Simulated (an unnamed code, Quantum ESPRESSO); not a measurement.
# honeycomb BP, 1 layer: response to a perpendicular field, part 4 of 6

How does honeycomb BP, 1 layer respond to a gate-like field without added charge?

Quantum ESPRESSO 7.5; plane-wave DFT, RPBE, GBRV ultrasoft pseudopotentials made under PBE; geometry and cross-check by the unnamed code with PAW datasets.

So far. Step 5 (Band structure: no field): Along this path the valence top lies at K and the conduction bottom at K. Step 6 (Self-consistent run: field 0.1 V/Å): The dipole goes from -0.0000 to 0.0131 e Å, 0.1314 e Å per V/Å.

## Step 7: Potential by pp.x

Contents of f1.pot.in:

```
&inputpp
  prefix = 'f1'
  outdir = './out'
  filplot = 'f1.pot.dat'
  plot_num = 11
/
```

The run is started by

```bash
OMP_NUM_THREADS=1 mpirun -n 2 pp.x -in f1.pot.in > f1.pot.out
```

Numbers from this step:

```
slope of the potential above                                          : 0.1000 eV/Å
upper vacuum line continued to the top atoms, over the valence top    : 4.927 eV
slope of the potential below                                          : 0.09998 eV/Å
lower vacuum line continued to the bottom atoms, over the valence top : 5.193 eV
```

The slope in the vacuum is 0.100 eV/Å for an applied 0.10 V/Å, as it should be.

## Step 8: Ground state: field 0.2 V/Å

Contents of f2.in:

```
&control
  prefix = 'f2'
  outdir = './out'
  pseudo_dir = './pseudo'
  calculation = 'scf'
  tprnfor = .true.
  tefield = .true.
  dipfield = .true.
/
&system
  ibrav = 0
  nat = 2
  ntyp = 2
  ecutwfc = 40
  ecutrho = 200
  input_dft = 'rpbe'
  occupations = 'smearing'
  smearing = 'fd'
  degauss = 0.004
  edir = 3
  emaxpos = 0.97
  eopreg = 0.04
  eamp = 0.00388938
/
&electrons
  conv_thr = 1e-09
  mixing_beta = 0.4
  electron_maxstep = 120
  mixing_mode = 'plain'
  startingpot = 'file'
/
ATOMIC_SPECIES
  P   30.9738  p_pbe_v1.5.uspp.F.UPF
  B   10.8100  b_pbe_v1.4.uspp.F.UPF
CELL_PARAMETERS angstrom
  3.21398541805985 0.00000000000000 0.00000000000000
  -1.60699270902992 2.78339301943258 0.00000000000000
  0.00000000000000 0.00000000000000 17.00000000000000
ATOMIC_POSITIONS crystal
  P   0.666666666667 0.333333333333 0.500000006271
  B   0.333333333333 0.666666666667 0.499999993729
K_POINTS automatic
  12 12 1 0 0 0
```

The run is started by

```bash
cp -r out/f0.save out/f2.save
OMP_NUM_THREADS=1 mpirun -n 2 pw.x -nk 2 -in f2.in > f2.out
```

What it wrote:

```text
[banner, memory and clock lines left out]
Program PWSCF v.7.5 starts
[...]
number of electrons       =         8.00
     number of Kohn-Sham states=            8
     kinetic-energy cutoff     =      40.0000  Ry
     charge density cutoff     =     200.0000  Ry
[...]
number of k points=    74  Fermi-Dirac smearing, width (Ry)=  0.0040
[...]
Dense  grid:    49123 G-vectors     FFT dimensions: (  27,  27, 150)
[...]
The initial density is read from file :
[...]
negative rho (up, down):  1.366E-04 0.000E+00
[...]
Starting wfcs are    8 randomized atomic wfcs
[...]
negative rho (up, down):  1.364E-04 0.000E+00
[...]
estimated scf accuracy    <       0.00207376 Ry
[...]
negative rho (up, down):  1.366E-04 0.000E+00
[...]
estimated scf accuracy    <       0.00066499 Ry
[...]
negative rho (up, down):  1.367E-04 0.000E+00
[...]
estimated scf accuracy    <       0.00000471 Ry
[...]
negative rho (up, down):  1.365E-04 0.000E+00
[...]
estimated scf accuracy    <       0.00000755 Ry
[...]
negative rho (up, down):  1.365E-04 0.000E+00
[...]
estimated scf accuracy    <       0.00000041 Ry
[...]
negative rho (up, down):  1.364E-04 0.000E+00
[...]
estimated scf accuracy    <          2.9E-09 Ry
[...]
negative rho (up, down):  1.364E-04 0.000E+00
[...]
estimated scf accuracy    <          2.7E-09 Ry
[...]
negative rho (up, down):  1.363E-04 0.000E+00
[...]
estimated scf accuracy    <          2.0E-09 Ry
[...]
negative rho (up, down):  1.363E-04 0.000E+00
[...]
Computed dipole along edir(3) :
        Dipole                0.0497 Ry au,          0.1262 Debye
        Dipole field          0.0006 Ry au,
        E field amplitude [Ha a.u.]:  3.8894E-03
        Potential amp.        0.2024 Ry
        Total length         30.8403 bohr
[...]
the Fermi energy is    -2.4090 ev
!    total energy              =     -21.95011986 Ry
     estimated scf accuracy    <          8.6E-12 Ry
     smearing contrib. (-TS)   =      -0.00000040 Ry
     internal energy E=F+TS    =     -21.95011946 Ry
[...]
one-electron contribution =    -100.72883315 Ry
     hartree contribution      =      51.48128131 Ry
     xc contribution           =      -8.89452450 Ry
     ewald contribution        =      36.19231294 Ry
     electric field correction =      -0.00035606 Ry
     convergence has been achieved in   9 iterations
     negative rho (up, down):  1.363E-04 0.000E+00
[...]
Total force =     0.000175     Total SCF correction =     0.000008
[...]
```

Numbers from this step:

* free energy: -298.6466 eV
* Fermi energy: -2.409 eV
* dipole along the normal: 0.02627 e·Å
* valence top, on the run's zero: -2.876 eV
* conduction bottom, on the run's zero: -1.942 eV

The dipole goes from -0.0000 to 0.0263 e Å, 0.1314 e Å per V/Å.

## Step 9: Potential by pp.x

Contents of f2.pot.in:

```
&inputpp
  prefix = 'f2'
  outdir = './out'
  filplot = 'f2.pot.dat'
  plot_num = 11
/
```

The run is started by

```bash
OMP_NUM_THREADS=1 mpirun -n 2 pp.x -in f2.pot.in > f2.pot.out
```

This step gave:

| Quantity | Value |
| --- | --- |
| slope of the potential above | 0.2000 eV/Å |
| upper vacuum line continued to the top atoms, over the valence top | 4.796 eV |
| slope of the potential below | 0.2000 eV/Å |
| lower vacuum line continued to the bottom atoms, over the valence top | 5.328 eV |

The slope in the vacuum is 0.200 eV/Å for an applied 0.20 V/Å, as it should be.

## Step 10: Bands along a path: field 0.2 V/Å

Contents of f2.bands.in:

```
&control
  prefix = 'f2.bands'
  outdir = './out'
  pseudo_dir = './pseudo'
  calculation = 'bands'
  tefield = .true.
  dipfield = .true.
/
&system
  ibrav = 0
  nat = 2
  ntyp = 2
  ecutwfc = 40
  ecutrho = 200
  input_dft = 'rpbe'
  occupations = 'smearing'
  smearing = 'fd'
  degauss = 0.004
  edir = 3
  emaxpos = 0.97
  eopreg = 0.04
  eamp = 0.00388938
  nbnd = 10
/
&electrons
  conv_thr = 1e-07
  mixing_beta = 0.4
  electron_maxstep = 120
  mixing_mode = 'local-TF'
/
ATOMIC_SPECIES
  P   30.9738  p_pbe_v1.5.uspp.F.UPF
  B   10.8100  b_pbe_v1.4.uspp.F.UPF
CELL_PARAMETERS angstrom
  3.21398541805985 0.00000000000000 0.00000000000000
  -1.60699270902992 2.78339301943258 0.00000000000000
  0.00000000000000 0.00000000000000 17.00000000000000
ATOMIC_POSITIONS crystal
  P   0.666666666667 0.333333333333 0.500000006271
  B   0.333333333333 0.666666666667 0.499999993729
K_POINTS crystal_b
4
  0.0000000000 0.0000000000 0.0000000000 14
  0.5000000000 0.0000000000 0.0000000000 14
  0.3333333333 0.3333333333 0.0000000000 14
  0.0000000000 0.0000000000 0.0000000000 1
```

The run is started by

```bash
cp -r out/f2.save out/f2.bands.save
cp out/f2.xml out/f2.bands.xml
OMP_NUM_THREADS=1 mpirun -n 2 pw.x -nk 2 -in f2.bands.in > f2.bands.out
```

What it wrote:

```text
[banner, memory and clock lines left out]
Program PWSCF v.7.5 starts
[citation notice left out]

[...]
bravais-lattice index     =            0
     lattice parameter (alat)  =       6.0736  a.u.
     unit-cell volume          =    1026.2755 (a.u.)^3
     number of atoms/cell      =            2
     number of atomic types    =            2
     number of electrons       =         8.00
     number of Kohn-Sham states=           10
     kinetic-energy cutoff     =      40.0000  Ry
     charge density cutoff     =     200.0000  Ry
     Exchange-correlation= RPBE
                           (   1   4  44   4   0   0   0)

[...]
PseudoPot. # 1 for P  read from file:
     ./pseudo/p_pbe_v1.5.uspp.F.UPF
     Pseudo is Ultrasoft + core correction, Zval =  5.0
     Generated by new atomic code, or converted to UPF format
     Using radial grid of  903 points,  6 beta functions with:
                l(1) =   0
                l(2) =   0
                l(3) =   1
                l(4) =   1
                l(5) =   2
                l(6) =   2
     Q(r) pseudized with  8 coefficients,  rinner =    1.300   1.300   1.300
                                                       1.300   1.300

     PseudoPot. # 2 for B  read from file:
     ./pseudo/b_pbe_v1.4.uspp.F.UPF
     Pseudo is Ultrasoft + core correction, Zval =  3.0
     Generated by new atomic code, or converted to UPF format
     Using radial grid of  781 points,  4 beta functions with:
                l(1) =   0
                l(2) =   0
                l(3) =   1
                l(4) =   1
     Q(r) pseudized with  8 coefficients,  rinner =    1.100   1.100   1.100

     atomic species   valence    mass     pseudopotential
     P                 5.00    30.97380     P ( 1.00)
     B                 3.00    10.81000     B ( 1.00)

     No symmetry found

[...]
number of k points=    43  Fermi-Dirac smearing, width (Ry)=  0.0040
[...]
Dense  grid:    49123 G-vectors     FFT dimensions: (  27,  27, 150)

     Smooth grid:    35133 G-vectors     FFT dimensions: (  25,  25, 135)

     The potential is recalculated from file :
     ./out/f2.bands.save/charge-density

     negative rho (up, down):  1.363E-04 0.000E+00

     Adding external electric field

     Computed dipole along edir(3) :
        Dipole                0.0497 Ry au,          0.1262 Debye
        Dipole field          0.0006 Ry au,

        E field amplitude [Ha a.u.]:  3.8894E-03
        Potential amp.        0.2024 Ry
        Total length         30.8403 bohr

     Starting wfcs are    8 randomized atomic wfcs +    2 random wfcs

     Band Structure Calculation
     Davidson diagonalization with overlap

     ethr =  1.25E-09,  avg # of iterations = 72.3

     End of band structure calculation

          k = 0.0000 0.0000 0.0000 (  4361 PWs)   bands (ev):

   -16.5398  -6.9765  -4.5466  -4.5466   0.7128   1.5820   1.7864   1.7864
     2.1842   2.7576

          k = 0.0357 0.0206 0.0000 (  4339 PWs)   bands (ev):

   -16.5205  -6.9555  -4.6511  -4.5863   0.7360   1.5967   1.7593   1.8673
     2.2086   2.8605

[...]
```

Band numbers count within the set of bands kept for display. Electronic bands along the path, in eV, zero at the highest filled level of the SCF mesh; v1 is the highest filled band, c1 the lowest empty one:

| point | v3 | v2 | v1 | c1 | c2 | c3 | c4 |
| --- | --- | --- | --- | --- | --- | --- | --- |
| Γ | -4.10 | -1.67 | -1.67 | 3.59 | 4.46 | 4.66 | 4.66 |
| halfway | -4.96 | -3.09 | -2.86 | 3.57 | 4.79 | 5.14 | 5.67 |
| M | -8.30 | -3.65 | -1.04 | 1.52 | 2.89 | 7.80 | 8.53 |
| halfway | -8.11 | -4.99 | -0.70 | 1.43 | 4.86 | 7.63 | 8.04 |
| K | -7.90 | -6.23 | 0.00 | 0.93 | 6.50 | 7.29 | 8.54 |
| halfway | -5.29 | -3.78 | -2.77 | 4.57 | 4.84 | 5.26 | 6.05 |
| Γ | -4.10 | -1.67 | -1.67 | 3.59 | 4.46 | 4.66 | 4.66 |

The electronic bands as a text plot (rows in eV, shown from -8.0 to 5.6 only):

```
    5.3 |++++++++++++++             +            ++++++++++++++++
    4.8 |+++++++   +               +                +++++++++++++
    4.2 |++++++++++ +            ++                     +++++++++
    3.6 |++++++++++++++         +                  +       ++++++
    3.1 |            +++++++++++                 ++
    2.5 |               ++                     ++
    1.9 |                 +++                 +
    1.4 |                    ++++++++++   ++++
    0.8 |                              +++
    0.2 |                               **
   -0.3 |                           ****  ****
   -0.9 |                  *********          *
   -1.5 |**               *                    **             ***
   -2.0 | ******       ***                       **        *****
   -2.6 |    *  *******                            ***  *****
   -3.2 |     ** *******                              *****
   -3.7 |  ******       ********                    **  ******
   -4.3 |**      **             **                 *          ***
   -4.9 |          *              **           ****   **
   -5.4 |           *               **        *     **
   -6.0 |            **               ********     *
   -6.6 |              *                         **
   -7.1 |               **                    ***
   -7.7 |                 *           ********
         Γ                   M           K                      Γ
```

Upper empty bands that drop with the field can be states of the vacuum, held by the sawtooth; they depend on the cell's width.

Along this path the valence top lies at K and the conduction bottom at K.

## Step 11: SCF with pw.x: field -0.2 V/Å

f3.in is the input of step 8 with these lines changed:

```diff
@@ -1,3 +1,3 @@
 &control
-  prefix = 'f2'
+  prefix = 'f3'
   outdir = './out'
@@ -22,3 +22,3 @@
   eopreg = 0.04
-  eamp = 0.00388938
+  eamp = -0.00388938
 /
```

The run is started by

```bash
cp -r out/f0.save out/f3.save
OMP_NUM_THREADS=1 mpirun -n 2 pw.x -nk 2 -in f3.in > f3.out
```

What it wrote:

```text
[banner, memory and clock lines left out]
Program PWSCF v.7.5 starts
[...]
number of electrons       =         8.00
     number of Kohn-Sham states=            8
     kinetic-energy cutoff     =      40.0000  Ry
     charge density cutoff     =     200.0000  Ry
[...]
number of k points=    74  Fermi-Dirac smearing, width (Ry)=  0.0040
[...]
Dense  grid:    49123 G-vectors     FFT dimensions: (  27,  27, 150)
[...]
The initial density is read from file :
[...]
negative rho (up, down):  1.366E-04 0.000E+00
[...]
Starting wfcs are    8 randomized atomic wfcs
[...]
negative rho (up, down):  1.364E-04 0.000E+00
[...]
estimated scf accuracy    <       0.00207522 Ry
[...]
negative rho (up, down):  1.366E-04 0.000E+00
[...]
estimated scf accuracy    <       0.00066784 Ry
[...]
negative rho (up, down):  1.367E-04 0.000E+00
[...]
estimated scf accuracy    <       0.00000466 Ry
[...]
negative rho (up, down):  1.365E-04 0.000E+00
[...]
estimated scf accuracy    <       0.00000704 Ry
[...]
negative rho (up, down):  1.365E-04 0.000E+00
[...]
estimated scf accuracy    <       0.00000039 Ry
[...]
negative rho (up, down):  1.364E-04 0.000E+00
[...]
estimated scf accuracy    <       0.00000002 Ry
[...]
negative rho (up, down):  1.364E-04 0.000E+00
[...]
estimated scf accuracy    <          1.9E-09 Ry
[...]
negative rho (up, down):  1.363E-04 0.000E+00
[...]
estimated scf accuracy    <          3.6E-09 Ry
[...]
negative rho (up, down):  1.363E-04 0.000E+00
[...]
Computed dipole along edir(3) :
        Dipole               -0.0496 Ry au,         -0.1262 Debye
        Dipole field         -0.0006 Ry au,
        E field amplitude [Ha a.u.]: -3.8894E-03
        Potential amp.       -0.2024 Ry
        Total length         30.8403 bohr
[...]
the Fermi energy is    -2.4664 ev
!    total energy              =     -21.95011986 Ry
     estimated scf accuracy    <          2.1E-12 Ry
     smearing contrib. (-TS)   =      -0.00000040 Ry
     internal energy E=F+TS    =     -21.95011946 Ry
[...]
one-electron contribution =    -100.72883316 Ry
     hartree contribution      =      51.48128120 Ry
     xc contribution           =      -8.89452441 Ry
     ewald contribution        =      36.19231294 Ry
     electric field correction =      -0.00035603 Ry
     convergence has been achieved in   9 iterations
     negative rho (up, down):  1.363E-04 0.000E+00
[...]
Total force =     0.000175     Total SCF correction =     0.000002
[...]
```

Numbers from this step:

```
Fermi energy                         : -2.466 eV
dipole along the normal              : -0.02627 e·Å
valence top, on the run's zero       : -2.933 eV
conduction bottom, on the run's zero : -1.999 eV
```

The dipole goes from -0.0000 to -0.0263 e Å, 0.1314 e Å per V/Å.

## Step 12: Electrostatic potential

Contents of f3.pot.in:

```
&inputpp
  prefix = 'f3'
  outdir = './out'
  filplot = 'f3.pot.dat'
  plot_num = 11
/
```

The run is started by

```bash
OMP_NUM_THREADS=1 mpirun -n 2 pp.x -in f3.pot.in > f3.pot.out
```

Numbers from this step:

```
slope of the potential above                                          : -0.2000 eV/Å
upper vacuum line continued to the top atoms, over the valence top    : 5.328 eV
slope of the potential below                                          : -0.2000 eV/Å
lower vacuum line continued to the bottom atoms, over the valence top : 4.796 eV
```

The slope in the vacuum is -0.200 eV/Å for an applied -0.20 V/Å, as it should be.

Each curve counts from the valence top of its own run.

The runs together. Potential energy against z:

| z (Å) | potential at 0 V/Å (eV) | potential at 0.1 V/Å (eV) | potential at 0.2 V/Å (eV) | potential at -0.2 V/Å (eV) |
| --- | --- | --- | --- | --- |
| 0 | 5.06 | 4.70 | 4.34 | 5.78 |
| 1 | 5.06 | 4.44 | 3.83 | 6.30 |
| 2 | 5.06 | 4.54 | 4.03 | 6.10 |
| 3 | 5.06 | 4.64 | 4.23 | 5.90 |
| 4 | 5.06 | 4.74 | 4.43 | 5.70 |
| 5 | 5.06 | 4.84 | 4.63 | 5.49 |
| 6 | 5.02 | 4.90 | 4.78 | 5.26 |
| 7 | 4.25 | 4.21 | 4.18 | 4.32 |
| 8 | -9.32 | -9.32 | -9.32 | -9.31 |
| 9 | -9.32 | -9.31 | -9.31 | -9.32 |
| 10 | 4.25 | 4.28 | 4.32 | 4.18 |
| 11 | 5.02 | 5.14 | 5.26 | 4.78 |
| 12 | 5.06 | 5.28 | 5.49 | 4.63 |
| 13 | 5.06 | 5.38 | 5.70 | 4.43 |
| 14 | 5.06 | 5.48 | 5.90 | 4.23 |
| 15 | 5.06 | 5.58 | 6.10 | 4.03 |
| 16 | 5.06 | 5.68 | 6.30 | 3.83 |

[end of part 4 of 6]

[Logs are printed without paths, hosts, clocks, repeated set-up lines and the standing remarks that a program may print on its own settings, such as how far it seeks lower states.]

[Hosts, paths, dates, database ids (printed as entryN), source tags and the programs' standing remarks are cut or masked in the printed files.]

[Maps of the electrostatic potential energy from the unnamed code leave out the sawtooth potential of an applied field or a dipole correction, so their vacuum need not be flat; planar profiles and work functions include it.]
